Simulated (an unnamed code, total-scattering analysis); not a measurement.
**Reading the total scattering of a disordered sample**

The sample: aqueous MgCl2 (30 H2O, 2 Mg2+ and 4 Cl-; O 31.2, H 62.5, Mg 2.1, Cl 4.2 atom %) at 330 K, fixed volume (mean pressure 0.6 GPa), ρ₀ = 0.0965 Å⁻³. The data come from ab initio molecular dynamics with the unnamed code (revPBE-D3(BJ), plane waves, PAW default files, Langevin thermostat, no spin, fixed volume, H with the mass of D). The average runs over 0.79 ps of 96 atoms, so shells between rare elements are rough. Mean temperature 334 K, largest m.s.d. 0.87 Å², energy drift -2 meV an atom (last third less first, no steady trend), Langevin friction 10 ps⁻¹; the first quarter of the run is discarded. Start: last frame of a classical run of this cell at the same density and temperature. So short a stretch relaxes bonds and nearest shells but still remembers its start. It is a liquid that moves slowly on the time of the run as far as so short a run tells.

S(Q) is the Faber–Ziman total, Σ ci cj fi fj (Sij − 1)/⟨f⟩² + 1. Below 4 Å⁻¹ the partials are summed on the cell's own reciprocal vectors (from 0.63 Å⁻¹) and folded with a Gaussian of σ = 0.14 Å⁻¹; above it they are transforms of g(r) out to 6.8 Å, tapered over the last 40 %. The fold lowers sharp peaks, and with so few vectors their positions are good to about 0.1 Å⁻¹. X-rays take neutral-atom form factors, neutrons coherent lengths (O 5.8037, H 6.6681, Mg 5.375, Cl 9.5792 fm). Hydrogen is taken as deuterium. G(r) = 4πrρ₀[g(r) − 1] carries the resolution of a Lorch-windowed transform up to 20 Å⁻¹. The patterns are simulated, not measured. The cell is small: beyond half the box only the part of each shell inside it is counted, and low-Q values rest on few vectors.

X-ray, Q (Å⁻¹) and value: 0.6 -0.83, 0.9 -0.60, 1.2 -0.33, 1.5 -0.26, 1.8 0.94, 2.1 1.21, 2.4 1.52, 2.7 1.67, 3.0 1.11, 3.3 0.91, 3.6 0.65, 3.9 0.77, 4.2 1.15, 4.5 1.29, 4.8 1.08, 5.1 0.81, 5.4 0.71, 5.7 0.79, 6.0 0.98, 6.3 1.13, 6.6 1.15, 6.9 1.07, 7.2 1.02, 7.5 1.01, 7.8 0.99, 8.1 0.96, 8.4 0.97, 8.7 0.97, 9.0 0.97, 9.3 0.99, 9.6 1.04, 9.9 1.08, 10.2 1.07, 10.5 1.01, 10.8 0.95, 11.1 0.94, 11.4 0.94, 11.7 0.96, 12.0 1.00

neutron, Q (Å⁻¹) and value: 0.6 0.12, 0.9 0.16, 1.2 0.34, 1.5 0.63, 1.8 1.44, 2.1 1.70, 2.4 1.61, 2.7 1.11, 3.0 0.86, 3.3 0.80, 3.6 0.83, 3.9 0.90, 4.2 0.90, 4.5 0.84, 4.8 0.78, 5.1 0.79, 5.4 0.84, 5.7 0.89, 6.0 0.94, 6.3 0.99, 6.6 1.02, 6.9 1.04, 7.2 1.07, 7.5 1.09, 7.8 1.11, 8.1 1.13, 8.4 1.15, 8.7 1.14, 9.0 1.11, 9.3 1.07, 9.6 1.03, 9.9 0.98, 10.2 0.92, 10.5 0.88, 10.8 0.87, 11.1 0.87, 11.4 0.88, 11.7 0.91, 12.0 0.95

G(r):

```csv
r (Å),X-ray,neutron
0.6,-0.38,-0.78
0.7,-0.34,-0.94
0.8,-0.28,0.16
0.9,-0.23,2.23
1.0,-0.29,2.96
1.1,-0.50,1.37
1.2,-0.79,-0.84
1.3,-1.08,-1.62
1.4,-1.36,-1.01
1.5,-1.59,-0.37
1.6,-1.75,-0.32
1.7,-1.89,-0.72
1.8,-1.84,-1.17
1.9,-1.31,-1.31
2.0,-0.49,-1.11
2.1,-0.12,-0.85
2.2,-0.67,-0.72
2.3,-1.55,-0.74
2.4,-1.91,-0.87
2.5,-1.47,-0.94
2.6,-0.55,-0.81
2.7,0.22,-0.55
2.8,0.57,-0.30
2.9,0.89,-0.07
3.0,1.60,0.21
3.1,2.35,0.52
3.2,2.43,0.76
3.3,1.81,0.90
3.4,0.94,0.91
3.5,0.19,0.88
3.6,-0.38,0.83
3.7,-0.75,0.73
3.8,-0.85,0.59
3.9,-0.72,0.44
4.0,-0.46,0.30
4.1,-0.18,0.16
4.2,0.03,0.03
4.3,0.18,-0.07
4.4,0.35,-0.11
4.5,0.50,-0.11
4.6,0.49,-0.09
4.7,0.32,-0.09
4.8,0.09,-0.13
4.9,-0.01,-0.18
5.0,0.08,-0.21
5.1,0.23,-0.19
5.2,0.17,-0.16
5.3,-0.14,-0.14
5.4,-0.41,-0.14
5.5,-0.42,-0.14
5.6,-0.32,-0.16
5.7,-0.30,-0.17
5.8,-0.17,-0.10
5.9,0.25,0.04
6.0,0.77,0.23
```

Q: Assign the low-r maxima. Which coordination numbers can be read off, and what are they?

Each pair enters with the weight ci cj fi fj (2 − δij)/⟨f⟩², taking f = Z for X-rays at Q = 0: H–H 0.02 / 0.41; O–O 0.37 / 0.08; O–H 0.19 / 0.36; O–Cl 0.21 / 0.03; H–Cl 0.05 / 0.08; O–Mg 0.07 / 0.01; Cl–Cl 0.03 / 0.00; H–Mg 0.02 / 0.02 (X-ray / neutron).

| radiation | maximum (Å) | G (Å⁻²) | pairs that make it (share of the curvature of G, each pair at the same resolution) |
| --- | --- | --- | --- |
| X-ray | 2.09 | -0.12 | O–Mg 98 % |
| X-ray | 3.16 | 2.51 | O–Cl 93 % |
| X-ray | 4.55 | 0.52 | O–Cl 90 % |
| neutron | 0.98 | 3.07 | O–H 100 % |
| neutron | 1.56 | -0.26 | H–H 99 % |
| neutron | 3.37 | 0.92 | O–H 62 %, H–Cl 35 % |

The first neutron peak is mostly one pair, so its area estimates the neighbours: ∫ r [G + 4πρ₀r] dr from 0.53 to 1.26 Å is 1.16, and times c(H)/weight = 0.625/0.359 gives 2.0 H around each O; the count from the coordinates is 2.00.

From the coordinates:

| pair | first peak (Å) | g there | first minimum (Å) | g there | neighbours | kind |
| --- | --- | --- | --- | --- | --- | --- |
| O–H | 0.98 | 29.6 | 1.26 | 0.00 | 2.0 H per O, 1.0 O per H | within molecules |
| H–H | 1.56 | 3.4 | 1.84 | 0.09 | 1.0 | within molecules |
| O–Mg | 2.06 | 13.8 | 2.62 | 0.00 | 0.3 Mg per O, 5.0 O per Mg | between molecules |
| H–Cl | 2.18 | 2.8 | 2.82 | 0.47 | 0.3 Cl per H, 5.0 H per Cl | between molecules |
| Mg–Cl | 2.59 | 10.9 | 3.02 | 0.15 | 0.9 Cl per Mg, 0.5 Mg per Cl | between molecules |
| O–O | 2.77 | 2.8 | 3.56 | 0.92 | 5.1 | between molecules |
| O–Cl | 3.15 | 4.0 | 4.08 | 0.47 | 1.2 Cl per O, 8.7 O per Cl | between molecules |

Distances within molecules give the sharpest pair functions, and with hydrogen they rule the neutron S(Q) at high Q: O–H 0.98 Å and H–H 1.56 Å (first peaks only). Between molecules or ions, shells with a clear end include O–Mg at 2.06 Å (0.3 Mg per O, 5.0 O per Mg) and Mg–Cl at 2.59 Å (0.9 Cl per Mg, 0.5 Mg per Cl). Mg holds 5.0 O and 0.9 Cl in its first shell, 5.9 in all; contact pairs exchange slowly and may come from the start. On the last frame 88 % of the H on O, N or F point at an acceptor of another molecule or at an anion within hydrogen-bond range (2.35 Å to O, N, F; 2.85 Å to Cl, Br, I).

Cost of the run (unnamed code, dynamics of 1046 steps, revPBE-D3(BJ), MgH30Cl2O15, 96 atoms, k-mesh 1×1×1, cutoff 420 eV): 70 min of wall time on 4 threads of Arm Neoverse V1, shared host.

[Logs are printed without paths, hosts, clocks, repeated set-up lines and the standing remarks that a program may print on its own settings, such as how far it seeks lower states.]
